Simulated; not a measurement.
## Predicting a coupling of 1 ML Co on Ta(110), 2 substrate layers from a short series in in-plane strain

One exchange coupling of 1 ML Co on Ta(110), 2 substrate layers was computed for several values of in-plane strain. Fit a simple law to all rows but one, and predict the row left out.

Calculated with an electronic-structure code; PBE; plane-wave spin-polarised DFT, collinear, PAW, exchange couplings from one run's states; PAW set soft_1.

## 1. The structure

The cell holds 3 atoms: 2 Ta and 1 Co. Its edges and angles: a = 2.860 Å, b = 2.860 Å, c = 18.446 Å, α = 90.0°, β = 90.0°, γ = 109.5°. pseudomorphic film on a typed substrate lattice, hard-sphere layer spacings, unrelaxed, 14 A of vacuum. Vacuum lies along c.

## 2. The reference run

The input, input.yaml:

```yaml
crystal:
  lattice:
    - [1.65128, -2.335263, 0.0]
    - [1.65128, 2.335263, 0.0]
    - [0.0, 0.0, 18.446173]
  atoms:
    - { symbol: Ta, position: [0.0, 0.0, 0.379482] }
    - { symbol: Ta, position: [0.5, 0.5, 0.506081] }
    - { symbol: Co, position: [0.0, 0.0, 0.620518], spin: 1.7 }
magnetization:
  spin_polarized: true
kpoints:
  mp_grid: { grid: [12, 12, 1] }
  band_path:
    path:
      - [0.0, 0.0, 0.0]
      - [0.5, -0.5, 0.0]
      - [0.6250000459, -0.3749999541, 0.0]
      - [0.3749999541, 0.3749999541, 0.0]
      - [0.0, 0.0, 0.0]
      - [0.5, 0.0, 0.0]
    npoints: 11
hamiltonian:
  xc: pbe
  pseudopotentials: { kind: paw, paw: { folder: soft_1 } }
scf:
  occupations: { method: fermi_dirac, width: 0.05 }
  lower_state_search: "off"
output:
  write_bands: true
  eigenstates:
    nscf_kmesh: { grid: [22, 22, 1] }
    top_band: c33
    exchange_couplings: { magnetic: [{ species: Co }] }
checkpoint:
  read: ground.run
```

Run with:

```console
$ dft run input.yaml --threads 4 --pin off --max-ram 8192MiB --backend cpu --events-out ev --progress --plain --runs-dir out
```

Numbers of over 12 decimals in the logs are rounded to 6 here.

The program printed:

```text
[...]
k-point 0 ↑: bands = [... 18 lower, 1.6506, 1.6648, 2.0077, 3.0775, 3.0974, 3.7447, 4.3986, 5.1987, ... 1 higher]
  k-point 1 ↑: bands = [... 18 lower, 1.5964, 1.6651, 2.0607, 3.0406, 3.1633, 3.6792, 4.2967, 5.3437, ... 1 higher]
  k-point 2 ↑: bands = [... 18 lower, 1.5375, 1.6498, 2.1526, 2.8910, 3.1136, 3.5348, 4.4478, 5.7059, ... 1 higher]
  k-point 42 ↓: bands = [... 18 lower, 3.4575, 3.4836, 3.6998, 3.9389, 5.4136, 5.6224, 6.2642, 6.7005, ... 1 higher]
[key lines of the parts left out:]
SCF converged after 3 iterations
Magnetization: 1.4924 μB (22.2462 up, 20.7538 down)
Free energy (F): -24990.082822 eV
Fermi energy:    3.347189 eV
```

It took 5.5 min on 4 threads of Arm Neoverse V2, shared host; peak memory 1.9 GiB.

The state is ferromagnetic, the couplings are taken by the formula for constrained moments, and E = −Σ J_ij e_i·e_j over ordered pairs of unit vectors. The series follows the Co–Co pairs at 2.86 Å that are the strongest in this run. The other runs scale the plane of the sheet and the atoms with it by 1 + ε, without relaxing, and converge the same order anew.

## 3. The series

| strain ε (%) | J (meV) | mean-field temperature (K) | largest moment (μB) | cheapest rotation on the mesh | gap |
| --- | --- | --- | --- | --- | --- |
| -4 | 12.56 | 558 | 1.58 | not negative | none |
| -2 | ? | ? | ? | ? | ? |
| 0 | 9.416 | 439 | 1.66 | not negative | none |
| +2 | 8.638 | 404 | 1.70 | not negative | none |

The cheapest rotation is the lowest energy of a small turn of the moments; a negative one marks a state that is not the lowest by its couplings. Wanted: J at strain ε = -2 %.

## 4. The fit

J is a net of several terms, and no law is assured; as a first guess try a power of the distance, |J| ∝ d^(−n), a straight line of ln|J| against ln(1 + ε): ln|J| = a + b ln(1 + ε), with n = −b.

| x = ln(1 + ε) | y = ln\|J\| | x − x̄ | y − ȳ | fit |
| --- | --- | --- | --- | --- |
| -0.04082 | 2.531 | -0.0338 | 0.221 | 2.523 |
| 0 | 2.242 | 0.00701 | -0.0673 | 2.266 |
| 0.01980 | 2.156 | 0.0268 | -0.154 | 2.141 |

With x̄ = -0.007006 and ȳ = 2.310, least squares gives b = Σ(x − x̄)(y − ȳ)/Σ(x − x̄)² = -6.307 and a = ȳ − b x̄ = 2.266. At x = -0.02020 the line gives y = 2.393, so J = 10.9 meV.

## 5. Results

- J predicted by the fit: 10.9 meV
- J of the withheld run: 10.7 meV
- mean-field temperature of the withheld run: 496 K
- largest moment of the withheld run: 1.62 μB
- its cheapest rotation and gap: not negative, none

The fit predicts 10.9 meV, and the withheld run gave 10.7 meV: a miss of 2.3 %. The line holds the rows used within 3 % of J. The mean exponent is n = 6.3; between neighbouring rows it runs from 4.4 to 7.1. In 4 of the 4 runs the program gave no Tyablikov temperature (low dimensional).

What this leaves open: Computed site moments are counted inside spheres whose size follows the cell. Atoms were strained with the cell and not relaxed. Temperatures are mean-field values for classical spins, which lie above the model's own transition. Against total energies, these couplings put the other orders at 55 meV («antiferro q=(0,1/2,0) +−», self-consistent 66) and 96 meV («antiferro q=(1/2,1/2,0) +−», self-consistent 89) a magnetic atom above «ferro +» (free energies at a smearing of 0.05 eV; pairs out to 8.1 Å, the last 1 Å of which moves the sums by up to 6.0 meV; q in fractions of the reciprocal vectors of the smallest cell). Left out of this account: 1 Monte Carlo run that failed a check (kept pairs that miss the full mean field or do not join the spins in all directions, a cold end out of equilibrium, or a doubtful anisotropy). The program's own search for lower states was off in the run that this rests on.

[Logs and program files are shortened in this print: banners, set-up blocks, solver, clock and traceback lines can be left out without a mark of their own.]

[Logs are printed without paths, hosts, clocks, repeated set-up lines and the standing remarks that a program may print on its own settings, such as how far it seeks lower states.]

[Hosts, paths, dates, database ids (printed as entryN), source tags and the programs' standing remarks are cut or masked in the printed files.]

[Where a cell is said to come from a database of computed structures, the database is the Materials Project.]
